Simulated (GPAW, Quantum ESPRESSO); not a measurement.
# C K-edge XANES of ZnNi3C (Pm-3m), part 2 of 4

Aim: the C K edge of ZnNi3C (Pm-3m) by two routes, a Lanczos recursion (XSpectra) and a sum over empty bands (GPAW), to see which features are robust.

Quantum ESPRESSO 7.5 and GPAW 26.7.0; core-hole supercells, plane-wave PAW LDA.

So far. Step 2 (The field without a hole (Quantum ESPRESSO)): The mesh shows no gap, so the system is treated as a metal and the core electron is put at the Fermi level (neutral cell). Step 3 (Spectrum without a core hole, C atom 5 (Quantum …): Main maxima below 24 eV (height): 0.7 eV (1.14), 2.5 eV (1.07), 4.4 eV (1.87), 9.1 eV (1.62), 17.8 eV (2.11) and 21.9 eV (0.83).

## 6. The atom with a core hole (Quantum ESPRESSO)

Level of this step: all-electron atom with a core hole and its PAW potential, LDA, scalar-relativistic (Quantum ESPRESSO).

The frozen core must hold the hole, so the absorber gets a data set of its own.

File C.lda-n-kjpaw-1sch.ld1.in:

```
&input
   title='C', zed=6., rel=1, iswitch=3, dft='PZ',
   config='1s1 2s2 2p3'
/
&inputp
   file_pseudopw='C.lda-n-kjpaw-1sch.UPF', author='',
   lpaw=.true.,
   pseudotype=3,
   lloc=-1,
   rcloc=0.9,
   which_augfun='PSQ',
   rmatch_augfun_nc=.true.,
   nlcc=.true.,
   new_core_ps=.true.,
   rcore=0.7,
   tm=.true.,
   zval=5,
   lgipaw_reconstruction=.true., use_paw_as_gipaw=.true.
/
4
2S  1  0  2.00  0.00  1.00  1.20  0.0
2S  1  0  0.00  3.00  1.00  1.20  0.0
2P  2  1  3.00  0.00  0.90  1.40  0.0
2P  2  1  0.00  0.05  0.90  1.40  0.0
```

The run is started by

```bash
$ ld1.x < C.lda-n-kjpaw-1sch.ld1.in > C.lda-n-kjpaw-1sch.ld1.out
```

The program printed:

```text
     [... banner and references ...]
PAW data will be used for GIPAW calculation
     --------------------------- All-electron run ----------------------------

     C
     scalar relativistic calculation

     atomic number is  6.00
     dft =PZ   lsd =0 sic =0 latt =0  beta=0.20 tr2=1.0E-14
     Exchange-correlation= PZ
                           (   1   1   0   0   0   0   0)
     mesh =1073 r(mesh) = 100.30751 a.u. xmin = -7.00 dx = 0.01250
     1 Ry =  13.60569312 eV, c = 137.03599908

     n l     nl                  e(Ry)          e(Ha)          e(eV)
     1 0     1S 1( 1.00)       -23.2328       -11.6164      -316.0979
     2 0     2S 1( 2.00)        -1.1818        -0.5909       -16.0797
     2 1     2P 1( 3.00)        -0.5717        -0.2859        -7.7784

     final scf error:  6.3E-15 reached in  32 iterations

     Etot =     -53.774043 Ry,     -26.887022 Ha,    -731.633133 eV

     Ekin =      53.372641 Ry,      26.686321 Ha,     726.171780 eV
     Encl =    -128.611913 Ry,     -64.305957 Ha,   -1749.854222 eV
     Eh   =      28.740609 Ry,      14.370304 Ha,     391.035902 eV
     Exc  =      -7.275380 Ry,      -3.637690 Ha,     -98.986593 eV

     normalization and overlap integrals

     s(1S/1S) =  1.000000  <r> =   0.2594  <r2> =    0.0906  r(max) =   0.1688
     s(1S/2S) = -0.000134
     s(2S/2S) =  1.000000  <r> =   1.4319  <r2> =    2.4901  r(max) =   1.1005
     s(2P/2P) =  1.000000  <r> =   1.4619  <r2> =    2.8072  r(max) =   0.9712

     ------------------------ End of All-electron run ------------------------

     --------------------- Generating PAW atomic setup --------------------

      Generating local potential from pseudized AE potential:
      Matching radius rcloc =   0.9000

[...]
(   1   1   0   0   0   0   0)
     mesh =1073 r(mesh) = 100.30751 a.u. xmin = -7.00 dx = 0.01250
     1 Ry =  13.60569312 eV, c = 137.03599908

     n l     nl                  e(Ry)          e(Ha)          e(eV)
[...]
final scf error:  6.3E-15 reached in  32 iterations

     Etot =     -53.774043 Ry,     -26.887022 Ha,    -731.633133 eV

     Ekin =      53.372641 Ry,      26.686321 Ha,     726.171780 eV
     Encl =    -128.611913 Ry,     -64.305957 Ha,   -1749.854222 eV
     Eh   =      28.740609 Ry,      14.370304 Ha,     391.035902 eV
     Exc  =      -7.275380 Ry,      -3.637690 Ha,     -98.986593 eV

     normalization and overlap integrals

     s(1S/1S) =  1.000000  <r> =   0.2594  <r2> =    0.0906  r(max) =   0.1688
     s(1S/2S) = -0.000134
     s(2S/2S) =  1.000000  <r> =   1.4319  <r2> =    2.4901  r(max) =   1.1005
     s(2P/2P) =  1.000000  <r> =   1.4619  <r2> =    2.8072  r(max) =   0.9712

     ------------------------ End of All-electron run ------------------------

     ---------------------- Testing the pseudopotential ----------------------

     C
     scalar relativistic calculation

     atomic number is  6.00   valence charge is  5.00
     dft = SLA  PZ   NOGX NOGC   lsd =0 sic =0 latt =0  beta=0.20 tr2=1.0E-14
     mesh =1073 r(mesh) = 100.30751 xmin = -7.00 dx = 0.01250

     n l     nl             e AE (Ry)        e PS (Ry)    De AE-PS (Ry)
     1 0     2S   1( 2.00)       -1.18184       -1.18185        0.00001
     2 1     2P   1( 3.00)       -0.57170       -0.57171        0.00000

     eps = 2.8E-17  iter =  4

     Etot =     -53.774043 Ry,     -26.887022 Ha,    -731.633133 eV
     Etotps =   -21.421566 Ry,     -10.710783 Ha,    -291.455247 eV

     Ekin =      19.252164 Ry,       9.626082 Ha,     261.939038 eV
     Encl =     -49.305716 Ry,     -24.652858 Ha,    -670.838446 eV
     Ehrt =      15.907365 Ry,       7.953682 Ha,     216.430725 eV
     Ecxc =      -7.275378 Ry,      -3.637689 Ha,     -98.986565 eV
     (Ecc =      -0.299787 Ry,      -0.149894 Ha,      -4.078811 eV)

     ---------------------- End of pseudopotential test ----------------------
```

Wall time 0.61 s (1 MPI rank of Arm Neoverse V2, shared host); peak memory 0.12 GiB.

Removing the core electron and adding it to the valence shell costs the free atom 287.2 eV.

## 7. Supercell with XCH, C atom 5 (Quantum ESPRESSO)

The holes are 5.3 Å apart. The excited electron is kept in the cell, where it fills the lowest empty states and screens the hole.

File scf.in:

```
&control
   calculation='scf', prefix='x', pseudo_dir='../pp', outdir='tmp', tprnfor=.true.
/
&system
   ibrav=0, nat=10, ntyp=4, nbnd=64
   ecutwfc=44, ecutrho=400
   occupations='smearing', smearing='mv', degauss=0.015
   nspin=2
   starting_magnetization(2)=0.20
/
&electrons
   conv_thr=1.0e-07, electron_maxstep=120
   mixing_beta=0.3, mixing_mode='local-TF'
/
ATOMIC_SPECIES
Zn 1.0 Zn.lda-dn-kjpaw.UPF
Ni 1.0 Ni.lda-n-kjpaw.UPF
C0 1.0 C.lda-n-kjpaw-1sch.UPF
C 1.0 C.lda-n-kjpaw.UPF
CELL_PARAMETERS angstrom
  3.76625300 0.00000000 3.76625300
  0.00000000 3.76625300 3.76625300
  0.00000000 -3.76625300 3.76625300
ATOMIC_POSITIONS crystal
Zn   0.00000000 0.00000000 0.00000000
Zn   0.00000000 0.50000000 0.50000000
Ni   0.50000000 0.00000000 0.00000000
Ni   0.50000000 0.50000000 0.50000000
Ni   0.50000000 0.00000000 0.50000000
Ni   0.50000000 0.50000000 0.00000000
Ni   0.00000000 0.50000000 0.00000000
Ni   0.00000000 0.00000000 0.50000000
C0   0.50000000 0.25000000 0.75000000
C    0.50000000 0.75000000 0.25000000
K_POINTS automatic
7 7 7 0 0 0
```

The run is started by

```bash
$ OMP_NUM_THREADS=1 mpirun --oversubscribe --bind-to none -np 4 pw.x -nk 4 -in scf.in > scf.out
```

The program printed:

```text
     [... banner and references ...]
[banner, memory and clock lines left out]
using ibrav=0 with symmetry is DISCOURAGED, use correct ibrav instead

     G-vector sticks info

     bravais-lattice index     =            0
     lattice parameter (alat)  =      10.0652  a.u.
     unit-cell volume          =     721.0329 (a.u.)^3
     number of atoms/cell      =           10
     number of atomic types    =            4
     number of electrons       =        93.00
     number of Kohn-Sham states=           64
     kinetic-energy cutoff     =      44.0000  Ry
     charge density cutoff     =     400.0000  Ry
     scf convergence threshold =      1.0E-07
     mixing beta               =       0.3000
     number of iterations used =            8  local-TF  mixing
     Exchange-correlation= SLA  PZ   NOGX NOGC
                           (   1   1   0   0   0   0   0)

     celldm(1)=  10.065222  celldm(2)=   0.000000  celldm(3)=   0.000000
     celldm(4)=   0.000000  celldm(5)=   0.000000  celldm(6)=   0.000000

     crystal axes: (cart. coord. in units of alat)
               a(1) = (   0.707107   0.000000   0.707107 )
               a(2) = (   0.000000   0.707107   0.707107 )
               a(3) = (   0.000000  -0.707107   0.707107 )

     reciprocal axes: (cart. coord. in units 2 pi/alat)
               b(1) = (  1.414214  0.000000 -0.000000 )
               b(2) = ( -0.707107  0.707107  0.707107 )
               b(3) = ( -0.707107 -0.707107  0.707107 )

     PseudoPot. #1 for Zn:     Pseudo is Projector augmented-wave + core cor, Zval = 12.0

[...]
------ SPIN UP ------------

          k = 0.0000 0.0000 0.0000 (  3527 PWs)   bands (ev):

    -2.4446   0.6518   4.3739   4.3739   4.3739   5.1332   5.3327   5.3327
     5.5111   5.5111   5.5111   5.7053   5.7053   5.7714   5.7714   5.7714
     7.5939   8.1738   8.1738   8.1738   9.2300   9.2300   9.2300   9.9102
[...]
13.8068  13.8068  13.8068  14.9121  14.9574  16.5332  16.5332  16.5332
    18.4843  18.4843  21.9127  21.9127  21.9127  23.6635  24.4900  24.4900

     [... bands of 39 further k-points ...]

     the Fermi energy is    12.5199 ev

!    total energy              =   -1601.67789460 Ry
     total all-electron energy =    -25524.063684 Ry
     estimated scf accuracy    <       0.00000006 Ry
     smearing contrib. (-TS)   =       0.00367013 Ry
     internal energy E=F+TS    =   -1601.68156473 Ry

     The total energy is F=E-TS. E is the sum of the following terms:
     one-electron contribution =    -182.03208937 Ry
     hartree contribution      =     221.77082422 Ry
     xc contribution           =    -349.09199374 Ry
     ewald contribution        =    -617.96650046 Ry
     one-center paw contrib.   =    -674.36180539 Ry

     total magnetization       =     0.00 Bohr mag/cell
     absolute magnetization    =     0.00 Bohr mag/cell

     convergence has been achieved in  13 iterations

     Forces acting on atoms (cartesian axes, Ry/au):

     atom    1 type  1   force =    -0.00000000    0.00000000    0.00000000
     atom    2 type  1   force =    -0.00000000    0.00000000    0.00000000
     atom    3 type  2   force =     0.00000000   -0.00272018   -0.00000000
[...]
atom    9 type  3   force =     0.00000000    0.00000000    0.00000000
     atom   10 type  4   force =    -0.00000000   -0.00000000    0.00000000

     Total force =     0.006663     Total SCF correction =     0.000645

     XML data file, charge density, pseudopotentials, collected wavefunctions
```

It took 73 s on 4 MPI ranks; peak memory 0.26 GiB.

Energy with the hole: -347272.578 eV, cores included.

## 8. Spectrum with XCH, C atom 5 (Quantum ESPRESSO)

The Lanczos recursion gives the spectrum without computing empty bands; each polarisation needs a run of its own on the full k mesh. xe0 is set between filled and empty states, and states below it are cut, here at the Fermi level, which holds the excited electron. The file of filecore holds the core orbital, taken from the hole-free data set.

File xspectra.in:

```
&input_xspectra
   calculation='xanes_dipole', edge='K'
   prefix='x', outdir='tmp', xiabs=3, xe0=12.5199
   xonly_plot=.false., x_save_file='xanes.sav'
   xniter=3000, xcheck_conv=20, xerror=0.005
   xcoordcrys=.false., xepsilon(1)=1, xepsilon(2)=0, xepsilon(3)=0
/
&plot
   xnepoint=413, xemin=-10, xemax=45, terminator=.true., cut_occ_states=.true.
   xgamma=0.4
/
&pseudos
   filecore='../C.wfc'
/
&cut_occ
   cut_desmooth=0.1, cut_stepl=0.05, cut_stepu=0.05, cut_ierror=1e-5
/
8 8 8 0 0 0
```

The run is started by

```bash
$ OMP_NUM_THREADS=1 mpirun --oversubscribe --bind-to none -np 4 xspectra.x -nk 4 -in xspectra.in > xspectra.out
```

The program printed:

```text
     [... banner and references ...]
Reading input_file

     calculation: xanes_dipole

     xepsilon  [cartesian coordinates]:   1.000000   0.000000   0.000000

     xonly_plot: FALSE
        => complete calculation: Lanczos + spectrum plot

     filecore (core-wavefunction file): ../C.wfc

     main plot parameters:
        cut_occ_states: TRUE
        gamma_mode:  constant
        -> using xgamma [eV]:  0.40
        xemin [eV]: -10.00
        xemax [eV]:  45.00
        xnepoint:  413
        xe0 [eV]:  12.519900 (energy zero read in input file)

     WARNING: variable ef_r is obsolete

                      Reading SCF save directory: x.save

     tmp/x.save/

     Exchange-correlation= PZ
                           (   1   1   0   0   0   0   0)

     G-vector sticks info

                           Getting the Fermi energy

     From SCF save directory (spin polarized work):
        ehomo [eV]:   12.8537 (highest occupied level:max of up and down)
        elumo [eV]:   12.9314 (lowest occupied level:min of up and down)
        ef    [eV]:   12.8537

     -> ef (in eV) will be written in x_save_file

                           Energy zero of the spectrum

     -> ef will NOT be used as energy zero of the spectrum
       (because xe0 read in input file)

     G-vector sticks info

     bravais-lattice index     =            0
     lattice parameter (alat)  =      10.0652  a.u.
     unit-cell volume          =     721.0329 (a.u.)^3
     number of atoms/cell      =           10
     number of atomic types    =            4
     number of electrons       =        93.00
     number of Kohn-Sham states=           64
     kinetic-energy cutoff     =      44.0000  Ry
     charge density cutoff     =     400.0000  Ry
     Exchange-correlation= PZ
                           (   1   1   0   0   0   0   0)

     celldm(1)=  10.065222  celldm(2)=   0.000000  celldm(3)=   0.000000
     celldm(4)=   0.000000  celldm(5)=   0.000000  celldm(6)=   0.000000

     crystal axes: (cart. coord. in units of alat)
               a(1) = (   0.707107   0.000000   0.707107 )
               a(2) = (   0.000000   0.707107   0.707107 )
               a(3) = (   0.000000  -0.707107   0.707107 )

     reciprocal axes: (cart. coord. in units 2 pi/alat)
               b(1) = (  1.414214  0.000000 -0.000000 )
               b(2) = ( -0.707107  0.707107  0.707107 )
               b(3) = ( -0.707107 -0.707107  0.707107 )

     PseudoPot. #1 for Zn:     Pseudo is Projector augmented-wave + core cor, Zval = 12.0

     PseudoPot. #2 for Ni:     Pseudo is Projector augmented-wave + core cor, Zval = 10.0

     ../pp/C.lda-n-kjpaw-1sch.UPF
     Pseudo is Projector augmented-wave + core cor, Zval =  5.0
     Shape of augmentation charge: PSQ
     Using radial grid of 1073 points,  4 beta functions with:
                l(1) =   0
                l(2) =   0
                l(3) =   1
                l(4) =   1
     Q(r) pseudized with 0 coefficients

     ../pp/C.lda-n-kjpaw.UPF
     Pseudo is Projector augmented-wave + core cor, Zval =  4.0
     Shape of augmentation charge: PSQ
     Using radial grid of 1073 points,  4 beta functions with:
                l(1) =   0
                l(2) =   0
                l(3) =   1
                l(4) =   1
     Q(r) pseudized with 0 coefficients

     atomic species   valence    mass     pseudopotential
     Zn               12.00     1.00000     Zn( 1.00)
     Ni               10.00     1.00000     Ni( 1.00)
     C0                5.00     1.00000     C ( 1.00)
     C                 4.00     1.00000     C ( 1.00)

     Starting magnetic structure
     atomic species   magnetization
     Zn              0.000
     Ni              0.200
     C0              0.000
     C               0.000

     48 Sym. Ops., with inversion, found

   Cartesian axes

     site n.     atom                  positions (alat units)
         1        Zn     tau(   1) = (   0.0000000   0.0000000   0.0000000  )
         2        Zn     tau(   2) = (   0.0000000   0.0000000   0.7071068  )
[...]
7        Ni     tau(   7) = (   0.0000000   0.3535534   0.3535534  )
         8        Ni     tau(   8) = (   0.0000000  -0.3535534   0.3535534  )
         9        C0     tau(   9) = (   0.3535534  -0.3535534   1.0606602  )
        10        C      tau(  10) = (   0.3535534   0.3535534   1.0606602  )

     number of k points=   512  Marzari-Vanderbilt smearing, width (Ry)=  0.0150

     Number of k-points >= 100: set verbosity='high' to print them.

     Dense  grid:    97541 G-vectors     FFT dimensions: (  72,  72,  72)

     Smooth grid:    28475 G-vectors     FFT dimensions: (  45,  48,  48)

     The potential is recalculated from file :
     tmp/x.save/charge-density

     Starting wfcs are   80 atomic wfcs
     Checking if some PAW data can be deallocated...

               Reading core wavefunction file for the absorbing atom

     ../C.wfc successfully read

                              Attributing the PAW radii
                     for the absorbing atom [units: Bohr radius]

        PAW proj 1: r_paw(l= 0)= 1.80  (1.5*r_cut)
        PAW proj 2: r_paw(l= 0)= 1.80  (1.5*r_cut)
        PAW proj 3: r_paw(l= 1)= 2.10  (1.5*r_cut)
        PAW proj 4: r_paw(l= 1)= 2.10  (1.5*r_cut)

        NB: The calculation will not necessary use all these r_paw values.
            - For a edge in the electric-dipole approximation,
              only the r_paw(l=1) values are used.
            - For a K edge in the electric-quadrupole approximation,
              only the r_paw(l=2) values are used.

            - For a L2 or L3 edge in the electric-quadrupole approximation,

              all projectors (s, p and d) are used.

     init_gipaw_1: projectors nearly linearly dependent:
     ntyp =  4, l/n1/n2 =  1 2 1  0.99384611

                          Starting XANES calculation
                     in the electric dipole approximation

     Method of calculation based on the Lanczos recursion algorithm
        - STEP 1: Construction of a kpoint-dependent Lanczos basis,
          in which the Hamiltonian is tridiagonal (each 'iter'
          corresponds to the calculation of one more Lanczos vector)
        - STEP 2: Calculation of the cross-section as a continued fraction
          averaged over the k-points.

     ... Begin STEP 1 ...

        Radial transition matrix element(s) used in the calculation of the
        initial vector of the Lanczos basis (|tilde{phi}_abs> normalized)
        | For PAW proj. (l=1) #1: radial matrix element =   0.223614813
        | For PAW proj. (l=1) #2: radial matrix element =   0.258003909

NB: the   256 k-point are not all listed below because npool=  4
        |-------------------------------------------------------------
        ! k-point #     1:  ( 0.0000,  0.0000,  0.0000),  0.0020,   1
        |-------------------------------------------------------------
 okvan= T
        |   Norm of the initial Lanczos vector: 0.17323064E+00
        |   Estimated error at iter     20:   1.00610146
        |   Estimated error at iter     40:   0.54859533
        |   Estimated error at iter     60:   0.48966889
        |   Estimated error at iter     80:   0.04910201
        !   => CONVERGED at iter    100 with error=  0.00145866
        |-------------------------------------------------------------
        ! k-point #     2:  (-0.0884, -0.0884,  0.0884),  0.0020,   1
        |-------------------------------------------------------------
 okvan= T
        |   Norm of the initial Lanczos vector: 0.17325473E+00
        |   Estimated error at iter     20:   1.00611678
[...]
!   => CONVERGED at iter    340 with error=  0.00250703
        |-------------------------------------------------------------
     [... 253 further k-points ...]
        ! k-point #   256:  (-0.7071, -0.0000,  1.2374),  0.0020,   1
        |-------------------------------------------------------------
 okvan= T
        |   Norm of the initial Lanczos vector: 0.17323565E+00
[...]
|   Estimated error at iter    140:   0.04896133
        |   Estimated error at iter    160:   0.00707775
        |   Estimated error at iter    180:   0.00590126
        !   => CONVERGED at iter    200 with error=  0.00337691

     Results of STEP 1 successfully written in x_save_file
     x_save_file name:
     ->  xanes.sav
     x_save_file version:  2

     ... End STEP 1 ...

     ... Begin STEP 2 ...

     The spectrum is calculated using the following parameters:
        xe0 [eV]:   12.5199
        the occupied states are elimintate from the spectrum
        xemin [eV]: -10.00
        xemax [eV]:  45.00
        xnepoint:  413
        constant broadening parameter [eV]:    0.400
        Core level energy [eV]:  -284.2
         (from electron binding energy of neutral atoms in X-ray data booklet)

     Cross-section successfully written in xanes.dat

     ... End STEP 2 ...

                                END JOB XSpectra
```

The job ended after 5.1 min (4 MPI ranks; peak memory 0.19 GiB).

The C K spectrum, C atom 5, excited-electron core hole (neutral cell) (energy from the energy zero of the input (xe0, at the border of filled and empty states); intensity scaled to a mean of 1 over the first 20 eV; the points at xe0, where the cut of filled states can leave a spike, are interpolated):

| E (eV) | intensity |
| --- | --- |
| -2.0 | 0.09 |
| -1.4 | 0.13 |
| -0.8 | 0.24 |
| -0.2 | 0.72 |
| 0.4 | 1.49 |
| 1.0 | 1.16 |
| 1.6 | 1.20 |
| 2.2 | 1.20 |
| 2.8 | 1.19 |
| 3.4 | 1.80 |
| 4.0 | 1.91 |
| 4.6 | 1.25 |
| 5.2 | 0.85 |
| 5.8 | 0.77 |
| 6.4 | 0.69 |
| 7.0 | 0.86 |
| 7.6 | 1.02 |
| 8.2 | 1.42 |
| 8.8 | 1.51 |
| 9.4 | 0.86 |
| 10.0 | 0.55 |
| 10.6 | 0.58 |
| 11.2 | 0.43 |
| 11.8 | 0.54 |
| 12.4 | 0.61 |
| 13.0 | 0.59 |
| 13.6 | 0.61 |
| 14.2 | 0.68 |
| 14.8 | 0.86 |
| 15.4 | 1.20 |
| 16.0 | 1.50 |
| 16.6 | 1.87 |
| 17.2 | 1.52 |
| 17.8 | 0.94 |
| 18.4 | 0.53 |
| 19.0 | 0.42 |
| 19.6 | 0.47 |
| 20.2 | 0.58 |
| 20.8 | 0.62 |
| 21.4 | 0.58 |
| 22.0 | 0.54 |
| 22.6 | 0.43 |
| 23.2 | 0.52 |
| 23.8 | 0.66 |
| 24.4 | 0.63 |
| 25.0 | 0.54 |
| 25.6 | 0.53 |
| 26.2 | 0.52 |
| 26.8 | 0.43 |
| 27.4 | 0.39 |
| 28.0 | 0.41 |
| 28.6 | 0.50 |
| 29.2 | 0.57 |
| 29.8 | 0.68 |
| 30.4 | 0.68 |
| 31.0 | 0.55 |
| 31.6 | 0.42 |

Main maxima below 24 eV (height): 0.4 eV (1.50), 1.9 eV (1.28), 3.8 eV (2.03), 8.6 eV (1.61), 16.7 eV (1.90) and 20.6 eV (0.62). 

The total-energy difference is 286.50 eV. One term is added: -6.67 eV, since the hole is spin-paired here and a spin-polarised one costs that much less in the free atom (computed apart). The photon energy is then 279.82 eV. The functional leaves an error in such absolute values: in the free atom LDA prices this hole 2.9 eV below PBE (computed apart), and PBE is itself good to a few eV.

(Continued in part 3 of 4.)

[Banner, clock and machine lines of the logs are left out without a mark of their own.]

[Logs are printed without paths, hosts, clocks, repeated set-up lines and the standing remarks that a program may print on its own settings, such as how far it seeks lower states.]

[Hosts, paths, dates, database ids (printed as entryN), source tags and the programs' standing remarks are cut or masked in the printed files.]

[Lists of maxima count a maximum above −3 eV only where it reaches 4 % of the highest in the window and stands out from its surroundings by 2 % of it (1.5 % where it reaches 55 %); shoulders and weaker maxima are passed over, and of the rest the first, up to two pre-edge ones and the few strongest are named.]
